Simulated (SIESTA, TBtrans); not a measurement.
# 1 layer of MgO(001) between Pd(100) leads: electron transport, first of a series, part 4 of 4

Aim: the trend of the conductance over a series that starts from 1 layer of MgO(001) between Pd(100) leads. The current runs along the third cell vector; the first and last atoms are layers of the leads.

SIESTA 5.4.2 and TBtrans 5.4.2; PBE, numerical atomic orbitals (DZP), PseudoDojo norm-conserving files converted to PSML; Green functions with half-infinite leads (the session's first sound run).

So far, transmission at the Fermi level: step 4 (T(E) at 0 V, 15 atoms, case layers 1) 0.408; step 8 (19 atoms, case layers 3) 0.00745; step 10 (20 atoms, case layers 4) 5.7e-4; step 12 (23 atoms, case layers 5) 9.0e-5; step 14 (24 atoms, case layers 6) 1.7e-5.

In doubt: a PseudoDojo file used here is known to give poor structures and forces (steps 4, 6, 8, 10, 12, 14, 15, 16), which bears on pressures, cells, forces and phonons.

## Step 15: The junction at zero bias, 27 atoms, case layers 7

This step: PBE, numerical atomic orbitals (DZP), PseudoDojo norm-conserving files converted to PSML; periodic run of the junction (SIESTA 5.4.2).

System of this step: 7 layers of MgO(001) between Pd(100) leads. The cell holds 27 atoms: 13 Pd, 7 O and 7 Mg. Cell: a = 2.786 Å, b = 2.786 Å, c = 41.020 Å, α = 90.0°, β = 90.0°, γ = 90.0°. Regions: left electrode layer, 4 atoms (4 Pd); scattering region, 19 atoms (5 Pd, 7 O and 7 Mg); right electrode layer, 4 atoms (4 Pd). The structure's axis is c.

Changed here: layers 7.

The input, DEV.fdf:

```
SystemLabel DEV
NumberOfAtoms 27
NumberOfSpecies 3
%block ChemicalSpeciesLabel
  1 46 Pd
  2 8 O
  3 12 Mg
%endblock ChemicalSpeciesLabel
LatticeConstant 1.0 Ang
%block LatticeVectors
  2.786001 0.000000 0.000000
  0.000000 2.786001 0.000000
  0.000000 0.000000 41.020000
%endblock LatticeVectors
AtomicCoordinatesFormat Ang
%block AtomicCoordinatesAndAtomicSpecies
  0.000000 0.000000 0.985000 1
  1.393000 1.393000 2.955000 1
  0.000000 0.000000 4.925000 1
  1.393000 1.393000 6.895000 1
  0.000000 0.000000 8.865000 1
  1.393000 1.393000 10.835000 1
  1.393000 1.393000 12.985000 2
  0.000000 0.000000 12.985000 3
  0.000000 0.000000 15.165000 2
  1.393000 1.393000 15.165000 3
  1.393000 1.393000 17.345000 2
  0.000000 0.000000 17.345000 3
  0.000000 0.000000 19.525000 2
  1.393000 1.393000 19.525000 3
  1.393000 1.393000 21.705000 2
  0.000000 0.000000 21.705000 3
  0.000000 0.000000 23.885000 2
  1.393000 1.393000 23.885000 3
  1.393000 1.393000 26.065000 2
  0.000000 0.000000 26.065000 3
  1.393000 1.393000 28.215000 1
  0.000000 0.000000 30.185000 1
  1.393000 1.393000 32.155000 1
  0.000000 0.000000 34.125000 1
  1.393000 1.393000 36.095000 1
  0.000000 0.000000 38.065000 1
  1.393000 1.393000 40.035000 1
%endblock AtomicCoordinatesAndAtomicSpecies
XC.Functional GGA
XC.Authors PBE
PAO.BasisSize DZP
PAO.EnergyShift 0.01 Ry
PAO.SplitNorm 0.15
Mesh.Cutoff 300 Ry
ElectronicTemperature 300 K
Spin non-polarized
MaxSCFIterations 200
SCF.MustConverge true
SCF.DM.Tolerance 0.0001
SCF.H.Tolerance 0.001 eV
SCF.Mixer.Method Pulay
SCF.Mixer.Weight 0.05
SCF.Mixer.History 10
WriteMullikenPop 1
%block kgrid.MonkhorstPack
  10 0 0 0.0
  0 10 0 0.0
  0 0 2 0.0
%endblock kgrid.MonkhorstPack
%block TS.Elecs
  Left
  Right
%endblock TS.Elecs
%block TS.Elec.Left
  HS ELEC.TSHS
  DM-init bulk
  chemical-potential Left
  semi-inf-direction -A3
  electrode-position 1
  bulk true
  Eta 0.0001 eV
  Out-of-core true
  tbt.Out-of-core false
%endblock TS.Elec.Left
%block TS.Elec.Right
  HS ELEC.TSHS
  DM-init bulk
  chemical-potential Right
  semi-inf-direction +A3
  electrode-position end -1
  bulk true
  Eta 0.0001 eV
  Out-of-core true
  tbt.Out-of-core false
%endblock TS.Elec.Right
%block TS.ChemPots
  Left
  Right
%endblock TS.ChemPots
%block TS.ChemPot.Left
  mu V/2
  contour.eq
    begin
      C-Left
      T-Left
    end
%endblock TS.ChemPot.Left
%block TS.Contour.C-Left
  part circle
  from -110.0 eV + V/2 to -10 kT + V/2
  points 40
  method g-legendre
%endblock TS.Contour.C-Left
%block TS.Contour.T-Left
  part tail
  from prev to inf
  points 10
  method g-fermi
%endblock TS.Contour.T-Left
%block TS.ChemPot.Right
  mu -V/2
  contour.eq
    begin
      C-Right
      T-Right
    end
%endblock TS.ChemPot.Right
%block TS.Contour.C-Right
  part circle
  from -110.0 eV - V/2 to -10 kT - V/2
  points 40
  method g-legendre
%endblock TS.Contour.C-Right
%block TS.Contour.T-Right
  part tail
  from prev to inf
  points 10
  method g-fermi
%endblock TS.Contour.T-Right
TS.Elecs.Neglect.Principal true
TS.Contours.Eq.Pole 2.5 eV
%block TS.Contours.nEq
  neq
%endblock TS.Contours.nEq
%block TS.Contour.nEq.neq
  part line
  from -|V|/2 - 5 kT to |V|/2 + 5 kT
  delta 0.02 eV
  method mid-rule
%endblock TS.Contour.nEq.neq
Diag.ParallelOverK true
SaveElectrostaticPotential true
DM.UseSaveDM true
SolutionMethod diagon
TS.HS.Save true
```

Run with:

```bash
$ OMP_NUM_THREADS=1 mpirun -n 4 siesta DEV.fdf > s6.scf0.out
```

What it wrote:

```text
[...]
initatomlists: Number of atoms, orbitals, and projectors:     27   401   381
siesta: k-grid: Number of k-points = 116
Attempting to read DM from file... Failed...
InitMesh: MESH = 30 x 30 x 432 = 388800
[...]
iscf     Eharris(eV)        E_KS(eV)     FreeEng(eV)     dDmax    Ef(eV) dHmax(eV)
[...]
scf:   29   -62389.856687   -62389.856688   -62389.921988  0.000031 -4.984703  0.001715
   scf:   30   -62389.856682   -62389.856685   -62389.921988  0.000030 -4.984761  0.001083
   scf:   31   -62389.856682   -62389.856683   -62389.921988  0.000017 -4.984781  0.001568
   scf:   32   -62389.856683   -62389.856683   -62389.921988  0.000018 -4.984772  0.000635
[...]
SCF Convergence by DM+H criterion
max |DM_out - DM_in|         :     0.0000178506
max |H_out - H_in|      (eV) :     0.0006348153
SCF cycle converged after 32 iterations
siesta:         Total =  -62389.856683
siesta:         Fermi =      -4.984772
Job completed
```

Elapsed: 3.3 min, on 4 MPI ranks of Intel Xeon Platinum 8375C at 2.90GHz (Ice Lake), shared host; peak memory 1.2 GiB.

Counted from each run's Fermi level, the end layer's on-site energies lie 0.0045 eV from those of the bulk electrode, a small step on average. The largest force on an atom between the electrode layers is 2.0 eV/Å, so this geometry lies well off its minimum at this level.

## Step 16: T(E) at 0 V, 27 atoms, case layers 7

This step: PBE, numerical atomic orbitals (DZP), PseudoDojo norm-conserving files converted to PSML; Hamiltonian of the periodic cell between leads' self-energies (TBtrans 5.4.2).

The input, TBT.fdf:

```
TS.Voltage 0 eV
TBT.HS DEV.TSHS
%block TBT.k
  18 0 0 0.0
  0 18 0 0.0
  0 0 1 0.0
%endblock TBT.k
%block TBT.Contour.line
  from -1.02 eV to 1.02 eV
  delta 0.04 eV
  method mid-rule
%endblock TBT.Contour.line
TBT.T.Bulk true
TBT.DOS.Gf true
TBT.T.Eig 0
TBT.Elecs.Eta 0.0001 eV
%include DEV.fdf
```

Run with:

```bash
$ OMP_NUM_THREADS=1 mpirun -n 4 tbtrans TBT.fdf > s6.tbt0.out
```

What it wrote:

```text
[set-up: chosen lines alone; mixer, timer, moment and ruler lines and repeats of a warning are left out throughout]
                           *  WELCOME TO TBtrans  *
reinit: Reading from file TBT.fdf
reinit: System Label: DEV
tbt: Number of transport k-points = 164
tbt: Electronic temperature (reference)             =  300.0000 K
tbt: No applied bias
tbt:           >> Electrodes <<
tbt: >> Left
tbt:   Chemical shift                               =    0.000000 eV
tbt:   Electronic temperature                       =  300.000000 K
[...]
tbt:   Chemical shift                               =    0.000000 eV
tbt:   Electronic temperature                       =  300.000000 K
tbt:   Electrode self-energy imaginary Eta          =  0.1000E-03 eV
ts:              >> TBtrans contour <<
 Left principal cell is perfect!
 Right principal cell is perfect!
Region (19): [A]-device
  [ 5 -- 23 ]
  [ 1 -- 4 ]
  [ 24 -- 27 ]
  [ 20 -- 23 ]
Region (4): [TRI] device region
tbt: [memory] sum of electrode and sparse: 9.114 MB
tbt: Estimated file size of DEV.TBT.nc: 12.901 MB
[...]
Currents (ensure entire Fermi function window):
Left -> Right, V [V] / I [A]:  0.00000     V /  0.00000     A
Left -> Right, V [V] / P [W]:  0.00000     V /  0.00000     W
```

It took 76 s on 4 MPI ranks; peak memory 0.26 GiB.

One spin. Transmission against energy, zero at the Fermi level:

energy (eV), transmission and a bar:
```
   -1.000    0.00000 
   -0.920    0.00000 
   -0.880    0.00000 
   -0.800    0.00000 
   -0.720    0.00000 
   -0.640    0.00001 #######
   -0.600    0.00000 
   -0.520    0.00000 
   -0.440    0.00000 
   -0.360    0.00000 #
   -0.320    0.00000 #
   -0.240    0.00000 #
   -0.160    0.00000 #
   -0.120    0.00000 #
   -0.040    0.00000 #
    0.000    0.00000 ##
    0.040    0.00000 ##
    0.120    0.00000 ###
    0.160    0.00001 ###
    0.240    0.00001 ####
    0.320    0.00001 #####
    0.360    0.00001 #####
    0.440    0.00001 ######
    0.520    0.00001 ########
    0.600    0.00001 ##########
    0.640    0.00002 ###########
    0.720    0.00002 ##############
    0.800    0.00002 #################
    0.880    0.00003 #####################
    0.920    0.00003 ########################
    1.000    0.00004 ##############################
```

The conductance is 3.6e-6 G0, 8.7e-6 times that of the case layers 1. The thermopower is negative, since T(E) rises through the Fermi level. Per area that is a resistance of 276 Ω µm².

## Step 17: The series together

The series side by side:

```csv
case,conductance (G₀)
layers 1,0.4167
layers 2,0.02457
layers 3,0.009017
layers 4,5.88e-4
layers 5,1.10e-4
layers 6,1.72e-5
layers 7,3.62e-6
```

The runs together. Table of transmission by energy, zero at the Fermi level:

```csv
energy (eV),layers 1,layers 2,layers 3,layers 5,layers 6,layers 7
-1.000,0.733,0.0298,0.00303,4.8e-5,9.7e-6,1.7e-6
-0.920,0.698,0.0290,0.00320,4.9e-5,9.8e-6,1.8e-6
-0.840,0.664,0.0300,0.00360,4.9e-5,1.0e-5,1.8e-6
-0.760,0.696,0.0342,0.00270,4.9e-5,1.0e-5,1.9e-6
-0.680,0.717,0.0269,0.00217,5.0e-5,9.9e-6,1.9e-6
-0.600,0.737,0.0290,0.00206,4.9e-5,9.8e-6,2.0e-6
-0.520,0.743,0.0472,0.00249,5.3e-5,1.1e-5,2.1e-6
-0.440,0.836,0.0486,0.00280,5.4e-5,1.1e-5,2.2e-6
-0.360,0.842,0.0344,0.00271,5.8e-5,1.2e-5,2.3e-6
-0.280,0.808,0.0251,0.00339,6.0e-5,1.2e-5,2.5e-6
-0.200,0.691,0.0292,0.00463,6.7e-5,1.3e-5,2.7e-6
-0.120,0.558,0.0281,0.00604,7.5e-5,1.4e-5,2.9e-6
-0.040,0.434,0.0239,0.00468,1.6e-4,1.6e-5,3.4e-6
0.000,0.408,0.0217,0.00745,9.0e-5,1.7e-5,3.6e-6
0.040,0.392,0.0276,0.0224,1.2e-4,2.0e-5,3.8e-6
0.120,0.345,0.0260,0.00439,1.2e-4,2.2e-5,4.8e-6
0.200,0.330,0.0274,0.00425,1.3e-4,2.6e-5,5.7e-6
0.280,0.328,0.0304,0.00483,1.6e-4,3.0e-5,6.8e-6
0.360,0.330,0.0335,0.00544,1.8e-4,3.6e-5,8.1e-6
0.440,0.333,0.0368,0.00609,2.1e-4,4.2e-5,9.6e-6
0.520,0.330,0.0396,0.00678,2.5e-4,4.9e-5,1.1e-5
0.600,0.332,0.0430,0.00751,2.9e-4,5.8e-5,1.4e-5
0.680,0.339,0.0462,0.00831,3.3e-4,6.8e-5,1.7e-5
0.760,0.338,0.0497,0.00919,3.9e-4,8.1e-5,2.0e-5
0.840,0.338,0.0529,0.0101,4.5e-4,9.7e-5,2.5e-5
0.920,0.339,0.0562,0.0112,5.3e-4,1.2e-4,3.1e-5
1.000,0.341,0.0595,0.0123,6.3e-4,1.4e-4,3.8e-5
```

## Step 18: Trend over the series

This step: conductance over a series of junctions (SIESTA post-processed).

The members are gathered to read the trend.

The conductance by layers:

```csv
layers,"conductance (G0 = 2e²/h, a cell)"
1.00,0.417
2.00,0.0246
3.00,0.00902
4.00,5.9e-4
5.00,1.1e-4
6.00,1.7e-5
7.00,3.6e-6
```

## Step 19: What came out

| Item | Value |
| --- | --- |
| conductance, layers 1 | 0.417 G₀ |
| conductance, layers 7 | 3.6e-6 G₀ |

What this shows: The conductance goes from 0.417 to 3.6e-6 G0 as the number of layers goes from 1 to 7, falling at every step. Past the first member it decays as exp(−βx) with β = 1.84 per layer, though the points scatter about that line. By hand from the second and last members: ln(0.0246 / 3.6e-6) / (7 − 2) = 1.76. In the case layers 1 the junction passes 25 % of what the lead's channels allow. The geometry stands as built, unrelaxed; at zero bias the first case bears forces up to 1.2 eV/Å on atoms away from the electrode layers. In the case layers 3 T(E) doesn't run one way near the Fermi level; it lies from 0.0047 to 0.022 within 0.08 eV. The transverse mesh and the energy step were not refined, so the conductance is not shown to be converged. The film is strained to the lead's lattice, with one termination and registry. Of the session's 22 records, 6 are not shown: repeated electrode runs and relaxations, cycles of the same form as earlier ones, some side tests of settings, or summaries that rest on unsound runs.

[Logs are printed without paths, hosts, clocks, repeated set-up lines and the standing remarks that a program may print on its own settings, such as how far it seeks lower states.]

[Hosts, paths, dates, database ids (printed as entryN), source tags and the programs' standing remarks are cut or masked in the printed files.]

[The hand estimate by Mott's formula is printed only where it lies within 25 % of the full integral.]
